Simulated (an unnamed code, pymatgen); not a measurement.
**From a powder pattern to the unit cell**

The list is the powder pattern of one crystalline phase, taken with neutrons of λ = 1.622 Å. It contains Cs and Al.

Simulated with pymatgen: kinematic powder neutron diffraction, constant wavelength, bound coherent scattering lengths of natural elements, Lorentz factor 1/(sin² θ cos θ), nuclear scattering alone; isotropic B of 1.03 Å² (Cs) and 1.27 Å² (Al). Listed are lines of intensity 2 or more between 0° and 65°.

```tsv
2θ (°)	d (Å)	I
21.520	4.3439	4.3
35.499	2.6603	100.0
35.507	2.6597	50.0
41.898	2.2683	2.4
51.067	1.8815	12.1
51.090	1.8807	24.3
63.739	1.5360	31.6
63.754	1.5357	63.2
```

**Task.** Index the lines, give the cell and say what the absences tell of the space group.

The lines index on tetragonal axes, where 1/d² = (h² + k²)/a² + l²/c². Least squares over the listed lines gives 1/a² = 0.035340 and 1/c² = 0.017655 Å⁻².

| 2θ (°) | 1/d² obs | hkl | 1/d² calc |
| --- | --- | --- | --- |
| 21.520 | 0.05299 | 101 | 0.05300 |
| 35.499 | 0.14130 | 112 | 0.14130 |
| 35.507 | 0.14136 | 200 | 0.14136 |
| 41.898 | 0.19436 | 211 | 0.19436 |
| 51.067 | 0.28248 | 004 | 0.28248 |
| 51.090 | 0.28272 | 220 | 0.28272 |
| 63.739 | 0.42384 | 204 | 0.42384 |
| 63.754 | 0.42402 | 312 | 0.42402 |

Cell: a = 5.3194 Å, c = 7.5260 Å; volume 213.0 Å³.

All indices obey h+k+l=2n, so the lattice is body-centred (I). The space group sets no further condition on zones or rows. Absences alone leave I4, I-4, I4/m, I422, I4mm, I-4m2, I-42m and I4/mmm; intensities must choose among them. The listed lines don't settle it: they also obey conditions that the true group lacks (for one, hk0: k=2n; hhl: 2h+l=4n), since the lines that break them are weak, overlapped or out of range. Groups such as I4_1/amd, I4_1md, I-42d, I4_1/a, I4_1 and I4_122, each with conditions of its own, can't be excluded from this list.

The lines alone don't give the cell's content. In the model, 2 formula units of CsAl3 fill the cell, 26.6 Å³ a site, density 3.33 g/cm³.

Structure used (CsAl3, I4/mmm (no. 139)):

```
site  atom    x    y    z
  2a    Cs    0    0    0
  2b    Al  1/2  1/2    0
  4d    Al  1/2    0  1/4
```

A made-up structure: cell and coordinates come from a r2SCAN relaxation of a made-up starting structure.

Run times and hardware (CsAl3), all on 4 threads of Arm Neoverse V1, shared host:

| program | run | level | atoms | k-mesh | cutoff | wall time |
| --- | --- | --- | --- | --- | --- | --- |
| pymatgen | neutron powder pattern | – | – | – | – | 1.5 s |
| unnamed code | cell relaxation | r2SCAN | 4 | 7×7×7 | 500 eV | 27 s |

[Logs are printed without paths, hosts, clocks, repeated set-up lines and the standing remarks that a program may print on its own settings, such as how far it seeks lower states.]

[A formula made up here can match a known compound.]
